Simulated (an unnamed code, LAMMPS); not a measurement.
# An extra electron or hole in amorphous 37HfO2-63TiO2 (mol %) (90 atoms), part 2 of 4

Does an extra electron or hole in amorphous 37HfO2-63TiO2 (mol %) (90 atoms) stay spread out, or do the atoms trap it?

unnamed code; Kohn-Sham DFT, RPBE, PAW (set soft_2), plane waves.

The cell: 11 Hf, 19 Ti and 60 O. The quench rate of 200 K/ps far exceeds what a furnace or splat quench reaches. The network of bonds at the start is that of the classical potential that made the cell. The Brillouin zone is sampled at Γ only, in a cell whose shortest periodic width is 11 Å. Spin–orbit coupling is left out.

So far. Step 2 (Single point at the start): The r.m.s. force at the start is 0.64 eV/Å. Step 3 (Relaxation): The relaxation converged after 21 steps, 3.69 eV below its start, with a largest force component of 0.047 eV/Å.

### Step 4. Single point at the relaxed geometry

The electronic structure is read at the final geometry, in a run of its own.

Input file input.yaml:

```yaml
crystal:
  lattice:
    - [10.55605, 0.0, 0.0]
    - [0.0, 10.55605, 0.0]
    - [0.0, 0.0, 10.55605]
  atoms:
    - { symbol: Hf, position: [0.83436, 0.26999, 0.44192] }
    - { symbol: Hf, position: [0.08091, 0.1885, 0.64888] }
    - { symbol: Hf, position: [0.26001, 0.33879, 0.14897] }
    - { symbol: Hf, position: [0.86047, 0.95522, 0.62476] }
    - { symbol: Hf, position: [0.99296, 0.12921, 0.16214] }
    - { symbol: Hf, position: [0.90545, 0.40902, 0.91623] }
    [... 78 atom lines left out ...]
    - { symbol: O, position: [0.74509, 0.00719, 0.76561] }
    - { symbol: O, position: [0.86169, 0.75774, 0.69998] }
    - { symbol: O, position: [0.69202, 0.93367, 0.53412] }
    - { symbol: O, position: [0.16362, 0.7447, 0.3707] }
    - { symbol: O, position: [0.37299, 0.724, 0.85652] }
    - { symbol: O, position: [0.07411, 0.82725, 0.88193] }
kpoints:
  mp_grid: { grid: [1, 1, 1] }
hamiltonian:
  xc: rpbe
scf:
  occupations: { method: fermi_dirac, width: 0.05 }
output:
  forces: true
  stress: true
  populations: true
  dos:
    method: { smearing: { sigma: 0.08 } }
    de: 0.1
    projected: { site_lists: { Hf: [Hf], O: [O], Ti: [Ti] } }
  eigenvalues: true
  write_density: true
  write_potential: true
  volumetric_format: npy
  elf: true
```

Launch:

```
$ dft run input.yaml --threads 4 --pin off --max-ram 8192MiB --backend cpu --events-out ev --progress --plain --runs-dir out
```

Numbers of over 12 decimals in the logs are rounded to 6 here.

The log of the run:

```text
[...]
Crystal: 90 atoms, lattice volume = 1176.263 Å³
Basis set: ecut = 420 eV, 22983 PW (Γ), exchange–correlation on 144×144×144 points (8 copies of the dense FFT grid, shifted against one another)
Bands: 527, of which v1, the nominal top of the filled ones, is band 437 counted from 1 (436 counted from 0)
Symmetry: 1 space group operations
[...]
k-points: 1
[...]
SCF iter   1: F=—  HF=-254927.109057 eV  |F-HF|=—  |Δ(HF+E_count)|=         —  Δρ=6.38e-3  dr2=6.15e-1  ethr=1.77e-3  ⟨swp⟩=4.0  Hψ=1720  notcnv=0  defer=26
[...]
SCF iter  12: F=-254927.045409 eV  HF=-254927.045409 eV  |F-HF|=6.66e-8  |Δ(HF+E_count)|=   1.90e-7  Δρ=2.52e-6  dr2=8.97e-8  ethr=1.14e-11  ⟨swp⟩=15.0  Hψ=3792  notcnv=0
SCF 1 converged in 12 iterations: F = -254927.045409 eV  dr2 = 8.97e-8
[...]
SCF converged after 12 iterations
Free energy (F): -254927.045409 eV
[...]
Internal energy: -254927.045409 eV  (E = F + TS)
E sigma→0 (E₀):  -254927.045409 eV
Fermi energy:    9.472498 eV
[...]
--- Forces (eV/Å), atoms counted from 1 ---
  atom   1  Hf     0.01644003     0.00727213     0.00198118
  atom   2  Hf     0.00582871     0.02281839    -0.00010460
  atom   3  Hf     0.00825886     0.02086569    -0.00027114
  atom   4  Hf    -0.01103261    -0.00624752    -0.01547999
  atom   5  Hf    -0.01352829     0.00088525     0.01578355
  atom   6  Hf     0.03376156     0.01660791    -0.01281696
  atom   7  Hf    -0.01406453    -0.04186440    -0.01011004
  atom   8  Hf    -0.00832805     0.00374868     0.00349828
  atom   9  Hf     0.02048305    -0.01593418     0.01368989
  atom  10  Hf    -0.00205238    -0.00629514     0.00295754
  atom  11  Hf    -0.01022436    -0.01787420     0.01478008
  atom  12  Ti    -0.02092982    -0.01274680    -0.00282757
  atom  13  Ti    -0.01158686     0.02245043     0.00404740
  atom  14  Ti    -0.00041305     0.00380538    -0.00573703
[...]
atom  89  O     -0.01170928    -0.00163678     0.00188787
  atom  90  O      0.00077551     0.00551513     0.00769520
  max |Σ_I F_I| component: 1.21e-4 eV/Å
--- Stress (GPa, compression-positive) ---
        2.459103      -1.068893      -0.458459
       -1.068892      -0.026559       0.633537
       -0.458459       0.633537       2.945163
  P = ⅓ Tr σ = 1.7926 GPa (17.926 kbar)
--- Band table (eV) ---
[...]
--- Löwdin populations: 90 sites ---
  site symbol       q [e]
     0     Hf     24.5659
     1     Hf     24.5016
     2     Hf     24.5318
[...]
89      O      6.6884
  spilling = 0.003051 (of n_electrons = 874.000000)
```

Run time: 20 s. Hardware: 4 threads of AMD EPYC 9R14 (Zen 4), shared host; peak memory 2 GiB.

Read from the output:

```
free energy                                      : -254927.0454 eV
free energy per atom                             : -2832.5227 eV/atom
SCF cycles                                       : 12
pressure                                         : 1.793 GPa
r.m.s. force component                           : 0.01458 eV/Å
longest force                                    : 0.05614 eV/Å
Fermi energy                                     : 9.472 eV
gap (highest filled to lowest empty level) : 2.628 eV
spilling of the projection                       : 0.003051
```

Löwdin charges by element and coordination (they lack the spilled electrons, 0.030 e an atom on average):

```csv
element,coordination,atoms,mean charge (e),spread,least,most
Hf,all,11,1.47,0.0224,1.43,1.50
Hf,5,1,1.49,0,1.49,1.49
Hf,6,8,1.46,0.0188,1.44,1.50
Hf,7,2,1.47,0.0322,1.43,1.50
O,all,60,-0.654,0.0429,-0.754,-0.554
O,2,21,-0.617,0.0325,-0.685,-0.554
O,3,38,-0.672,0.031,-0.749,-0.592
O,4,1,-0.754,0,-0.754,-0.754
Ti,all,19,1.36,0.0279,1.29,1.41
Ti,4,6,1.35,0.0141,1.33,1.38
Ti,5,9,1.35,0.0352,1.29,1.41
Ti,6,4,1.37,0.0184,1.34,1.39
```

States in the cell by windows of 1 eV, zero at the Fermi level; the larger projections on atomic orbitals stand beside the total:

```csv
from (eV),to (eV),total,O p,Ti d,Hf d,O s,Hf f
-18,-17,79.2,0.2,3.7,3.1,67.8,0.2
-17,-16,3.1,0.0,0.0,0.2,2.6,0.0
-16,-13,0.0,0.0,0.0,0.0,0.0,0.0
-13,-12,43.5,0.1,0.0,0.0,0.1,43.2
-12,-11,110.6,0.3,0.0,0.0,0.2,109.9
-11,-7,0.0,0.0,0.0,0.0,0.0,0.0
-7,-6,4.2,3.0,0.5,0.4,0.0,0.0
-6,-5,70.6,49.7,10.9,6.2,0.3,0.1
-5,-4,91.1,67.6,13.8,6.0,0.5,0.1
-4,-3,77.2,63.3,7.6,3.4,0.6,0.1
-3,-2,86.2,76.8,5.2,2.1,0.5,0.1
-2,-1,30.7,28.5,1.0,0.6,0.1,0.0
-1,1,0.0,0.0,0.0,0.0,0.0,0.0
1,2,37.7,3.7,31.7,1.2,0.3,0.0
2,3,64.1,9.8,47.0,4.0,1.2,0.0
3,4,55.6,10.0,31.5,9.3,2.1,0.0
```

The curve was stored every 0.10 eV, coarse against its broadening of 0.08 eV, so these counts are rough.

Between -26 and -18 eV lie 38 more states.

The stored curve holds about 634 of the 874 electrons; the rest, give or take the few that broadening carries across the Fermi level, lie in deeper levels below its range.

The levels nearest the highest filled one (over half full), pooled over k-points and spins:

```csv
level less the highest filled one (eV),occupation
-0.400,2
-0.376,2
-0.359,2
-0.293,2
-0.220,2
0,2
2.63,0
2.71,0
2.77,0
2.84,0
2.87,0
2.94,0
```

ELF in the ac plane at fractional y = 0.342, with atoms of Hf and Ti and O within 0.2 Å of it. It is the smooth field of the valence electrons, not physical close to the nuclei.

Ten even steps from '0' (0.01) to '9' (0.84), each cell a mean:
```
001110000121001222210233113552
011000000000001332000001126873
366410000000000121000135424642
999851001000000000000146632214
857951000001354100001123541038
978830111002565300037652110048
887413676201233100056155100016
332138989613552001036454243001
000159759725774001013434786200
442138999612442000000148997301
998413787302456520000147774116
879830121027989961000012221039
879950000049967972001001454139
899730000038999840035522675116
344200000003675210168962232001
000000000000010010279994112431
200000000000133210168973137886
300000001001589873124531148997
101101466411797897200000026885
036623899951798896100233101331
379953899951378752203799730000
599983589620022246643988972001
589983122112100373453977982000
157763000233100256752799841000
```
Columns run along a (10.6 Å), rows up along c (10.6 Å). Atoms in or near the plane, at fractional coordinates: Hf at (0.26, 0.15), Ti at (0.59, 0.05), Ti at (0.71, 0.71), O at (0.23, 0.64), O at (0.04, 0.79), O at (0.76, 0.07), O at (0.49, 0.20), O at (0.45, 0.47), O at (0.04, 0.49).

Electrostatic potential energy in the ac plane at fractional y = 0.342, with atoms of Hf and Ti and O within 0.2 Å of it. With pseudopotentials it is smooth inside the atoms' cores, unlike the true potential.

Values in eV, 13 rows by 16 columns, each cell a mean:
```
  8  13  14  14  14  14  14  13   7   0   5  12  11  -1 -16  -7
  4  10  13  14  14  15  15  14  14  13  12  12  10   0 -14  -5
-27 -18   9  11  13  14  13  13  14  11   3  -5   3   8   8   6
  0   2   8   5   9   9  -1   2  10   8 -16 -29 -18   8  13  13
 12  10   7 -26 -19   1 -22 -16   6  10  -4 -17  -6   8  14  13
  5   9  12   1   4   8  -3  -2  10  13  12  10   6   2  11  13
-27 -11  13  14  14  13  -8 -26   4  13  13  10   1  -9   1   5
  4   8  13  14  14  14   6  -7   5   9  11   8  -2 -15  -2  10
 14  13  13  13  13  13  13   8   1   5   9   0   8   6   9  13
 15  14  11   4   0   7  11  -2  -3  10  13  13  12  10   7  12
 15  13   5 -23 -28 -13   7 -21 -19   8  10  12  12  11  12  14
 13  -3   2 -20 -27 -11   9   8  -7 -20  -7  -5 -18   8  12  13
 12  10  11   6   3   9  12   9 -14 -29 -16  -5 -15   6   6   8
```
Columns run along a (10.6 Å; values clipped at the 3rd and 97th percentile), rows up along c (10.6 Å). Atoms in or near the plane, at fractional coordinates: Hf at (0.26, 0.15), Ti at (0.59, 0.05), Ti at (0.71, 0.71), O at (0.23, 0.64), O at (0.04, 0.79), O at (0.76, 0.07), O at (0.49, 0.20), O at (0.45, 0.47), O at (0.04, 0.49).

Filled and empty levels are parted by 2.63 eV (at Γ alone); a semilocal functional tends to put such gaps too low. In a disordered cell it changes from sample to sample, and tail or defect levels can set it. Mean Löwdin charges: Hf +1.47, O -0.65, Ti +1.36 e (they miss 0.31 % of the electrons, so they add up to more than the cell's charge). The largest share in the top eV of filled states is O p (93 % of the projected weight), and in the lowest eV of empty states Ti d (83 % of the projected weight).

### Step 5. An extra electron, atoms held

The electron count changes by one with the atoms held: a vertical process, on a uniform background, with spin and a narrow Fermi–Dirac smearing. Its energy against the neutral cell hangs on the program's zero of potential.

Input file input.yaml:

```yaml
crystal:
  lattice:
    - [10.55605, 0.0, 0.0]
    - [0.0, 10.55605, 0.0]
    - [0.0, 0.0, 10.55605]
  atoms:
    [... the 90 atom lines of step 4 ...]
total_charge: -1
kpoints:
  mp_grid: { grid: [1, 1, 1] }
hamiltonian:
  xc: rpbe
scf:
  occupations: { method: fermi_dirac, width: 0.01 }
  lower_state_search: "off"
output:
  forces: true
  stress: true
  populations: true
  dos:
    method: { smearing: { sigma: 0.08 } }
    de: 0.1
    projected: { site_lists: { Hf: [Hf], O: [O], Ti: [Ti] } }
  eigenvalues: true
  write_density: true
  write_potential: true
  volumetric_format: npy
magnetization:
  spin_polarized: true
  initial_magnetization: 1
```

The log of the run:

```text
[...]
Crystal: 90 atoms, lattice volume = 1176.263 Å³
Basis set: ecut = 420 eV, 22983 PW (Γ), exchange–correlation on 144×144×144 points (8 copies of the dense FFT grid, shifted against one another)
Bands: 528, of which v1, the nominal top of the filled ones, is band 438 counted from 1 (437 counted from 0)
Symmetry: 1 space group operations
[...]
k-points: 1
[...]
Starting moments: Σ|m| = 1 μB on 90 of 90 sites
[...]
SCF iter   1: F=—  HF=-254959.731433 eV  |F-HF|=—  |Δ(HF+E_count)|=         —  Δρ=4.43e-2 (↑4.43e-2 ↓4.32e-2)  dr2=2.17e2  dr2_m=9.65e-2  M=1.000 μB ∫|m|=1.053 μB  β_m=1.00  ethr=3.10e-3  ⟨swp⟩=5.0  Hψ=3348  notcnv=0  defer=122
[...]
spin=Collinear: Resta preconditioning applied to the charge; magnetization (m = ρ↑ − ρ↓) channel mixes plain (no charge-response kernel on spin).
SCF iter   2: F=—  HF=-254930.404634 eV  |F-HF|=—  |Δ(HF+E_count)|=         —  Δρ=2.70e-2 (↑2.70e-2 ↓2.69e-2)  dr2=6.52e1  dr2_m=1.35e-1  M=0.745 μB ∫|m|=0.874 μB  β_m=0.30  ethr=3.10e-3  ⟨swp⟩=3.0  Hψ=2089  notcnv=0  defer=164
[...]
SCF iter  10: F=—  HF=-254916.103661 eV  |F-HF|=—  |Δ(HF+E_count)|=   1.87e-2  Δρ=2.63e-3 (↑2.63e-3 ↓1.47e-3)  dr2=1.82e-1  dr2_m=2.26e-2  M=0.995 μB ∫|m|=1.148 μB  β_m=0.30  ethr=5.87e-5  ⟨swp⟩=5.5  Hψ=1010  notcnv=0  defer=139
[...]
spin-set hold released at iteration 10 (site moments contracting): the magnetisation degrees of freedom join the quasi-Newton model from the next iteration; the mixer history was flushed
SCF iter  11: F=—  HF=-254916.115514 eV  |F-HF|=—  |Δ(HF+E_count)|=   1.19e-2  Δρ=1.33e-3 (↑1.33e-3 ↓1.10e-3)  dr2=4.66e-2  dr2_m=8.40e-3  M=0.999 μB ∫|m|=1.175 μB  β_m=0.31  ethr=2.08e-5  ⟨swp⟩=5.5  Hψ=1989  notcnv=0  defer=139
[...]
SCF iter  27: F=-254916.173813 eV  HF=-254916.173813 eV  |F-HF|=2.04e-8  |Δ(HF+E_count)|=   6.17e-9  Δρ=6.52e-7 (↑6.52e-7 ↓4.71e-7)  dr2=2.31e-8  dr2_m=3.95e-10  M=1.000 μB ∫|m|=1.290 μB  ethr=5.32e-12  ⟨swp⟩=5.0  Hψ=6285  notcnv=0
SCF 1 converged in 27 iterations: F = -254916.173813 eV  dr2 = 2.31e-8
[...]
SCF converged after 27 iterations
Magnetization: 0.9999 μB (437.9999 up, 437.0001 down)
Absolute magnetization: 1.2887 μB (∫|ρ↑−ρ↓|, with the PAW one-centre terms)
[...]
Per-site moments (μB) at R_I (Å): [(0.00072235, 0.832591), (0.00210249, 0.834606), (0.000244661, 0.805011), (0.000222478, 0.824485), (0.0007007, 0.854237), [...]
Free energy (F): -254916.173813 eV
[...]
Internal energy: -254916.170059 eV  (E = F + TS)
E sigma→0 (E₀):  -254916.171936 eV
Entropy (-TS):   -0.003753 eV (-0.042 meV/atom)
Fermi energy:    10.974987 eV
[...]
--- Forces (eV/Å), atoms counted from 1 ---
  atom   1  Hf    -0.01788858     0.26665859    -0.05070371
  atom   2  Hf     0.19461369     0.51750055     0.14942020
  atom   3  Hf     0.19842660     0.22949179    -0.09275240
  atom   4  Hf    -0.05044434     0.00957251     0.04106652
  atom   5  Hf    -0.08482746     0.14710991    -0.00796126
  atom   6  Hf     0.15378932     0.17523534     0.03576280
  atom   7  Hf     0.20427120    -0.34532753     0.10946193
  atom   8  Hf     0.05112547    -0.19971654    -0.18483153
  atom   9  Hf     0.09504262    -0.03090885    -0.11159824
  atom  10  Hf    -0.17682186    -0.21722693     0.03216974
  atom  11  Hf    -0.22126642     0.03359915     0.06612889
  atom  12  Ti    -0.12441258     0.29390758     0.00418062
  atom  13  Ti     0.00087230    -0.00852018    -0.17029671
  atom  14  Ti    -0.10125244    -0.04270377     0.12967908
[...]
atom  89  O     -0.02891417     0.14708958    -0.13894680
  atom  90  O      0.04591867     0.18385067    -0.02054927
  max |Σ_I F_I| component: 3.65e-5 eV/Å
--- Stress (GPa, compression-positive) ---
        2.418406      -1.107176      -0.370341
       -1.107176      -0.195741       0.590454
       -0.370341       0.590454       3.000052
  P = ⅓ Tr σ = 1.7409 GPa (17.409 kbar)
--- Band table (eV) ---
[...]
--- Löwdin populations: 90 sites ---
  site symbol       q [e]    m [muB]
     0     Hf     24.5772     0.0021
     1     Hf     24.5143     0.0065
     2     Hf     24.5398     0.0010
[...]
89      O      6.6934    -0.0007
  spilling = 0.003070 (of n_electrons = 875.000000)
```

Wall time 66 s (4 threads); peak memory 3.2 GiB.

An extra electron, atoms held: the energy stands 10.9 eV above that of the reference, with a moment of 1.00 μB.

The levels nearest the highest filled one (over half full), pooled over k-points and spins:

```csv
level less the highest filled one (eV),occupation
-2.99,1
-2.82,1
-2.82,1
0,0.954
0.0606,0.046
0.126,0
0.128,0
0.211,0
```

Spin density in the ac plane at fractional y = 0.342, with atoms of Hf and Ti and O within 0.2 Å of it.

Values in units of 1e-2 e/Å³, 13 rows by 16 columns, each cell a mean:
```
 0.0  0.0  0.0  0.0  0.0  0.0  0.0  0.0  0.3  0.4  0.0  0.0  0.0  0.0  0.1  0.1
 0.2  0.0  0.0  0.0  0.0  0.0  0.0  0.0  0.0  0.0  0.0  0.0  0.0  0.0  0.1  0.2
 0.3 -0.2  0.1  0.1  0.0  0.0  0.0  0.0  0.0  0.0  0.1  0.1  0.1  0.0  0.0  0.0
 0.0  0.0  0.5  0.1  0.0  0.1  0.1  0.2  0.1  0.1  0.6  1.2  0.6  0.0  0.0  0.0
 0.0  0.1  0.0 -0.3  0.1  0.8  3.0  2.7  0.9  0.2  0.2  0.4  0.2  0.0  0.0  0.0
 0.0  0.0  0.0 -0.1 -0.1  0.9  1.1  1.2  0.6  0.1  0.0  0.0  0.0  0.1  0.0  0.0
 0.0  0.1  0.0  0.0  0.0  0.0 -0.5 -1.2 -0.2  0.1  0.0  0.0  0.0  0.0  0.0  0.0
 0.0  0.0  0.0  0.0  0.0  0.0 -0.2 -0.2  0.2  0.3  0.1  0.0  0.0  0.1  0.0  0.0
 0.0  0.0  0.0  0.0  0.0  0.0  0.1  0.2  0.1  0.1  0.0 -0.1  0.0  0.1  0.0  0.0
 0.0  0.0  0.0  0.0  0.0  0.0  0.0 -0.1  0.0  0.0  0.0  0.0  0.0  0.1  0.0  0.0
 0.0  0.0  0.0  0.0  0.0  0.0  0.0 -0.3 -0.2  0.1  0.1  0.0  0.0  0.1  0.1  0.0
 0.0  0.0  0.0  0.0  0.0  0.0  0.0  0.0  0.1  2.2  0.6 -0.1 -0.4  0.0  0.1  0.0
 0.0  0.0  0.0  0.0  0.0  0.0  0.0  0.0  0.6  3.1  1.0 -0.1 -0.1  0.0  0.0  0.0
```
Columns run along a (10.6 Å), rows up along c (10.6 Å). Atoms in or near the plane, at fractional coordinates: Hf at (0.26, 0.15), Ti at (0.59, 0.05), Ti at (0.71, 0.71), O at (0.23, 0.64), O at (0.04, 0.79), O at (0.76, 0.07), O at (0.49, 0.20), O at (0.45, 0.47), O at (0.04, 0.49).

[end of part 2 of 4]

[Logs are printed without paths, hosts, clocks, repeated set-up lines and the standing remarks that a program may print on its own settings, such as how far it seeks lower states.]

[Hosts, paths, dates, database ids (printed as entryN), source tags and the programs' standing remarks are cut or masked in the printed files.]
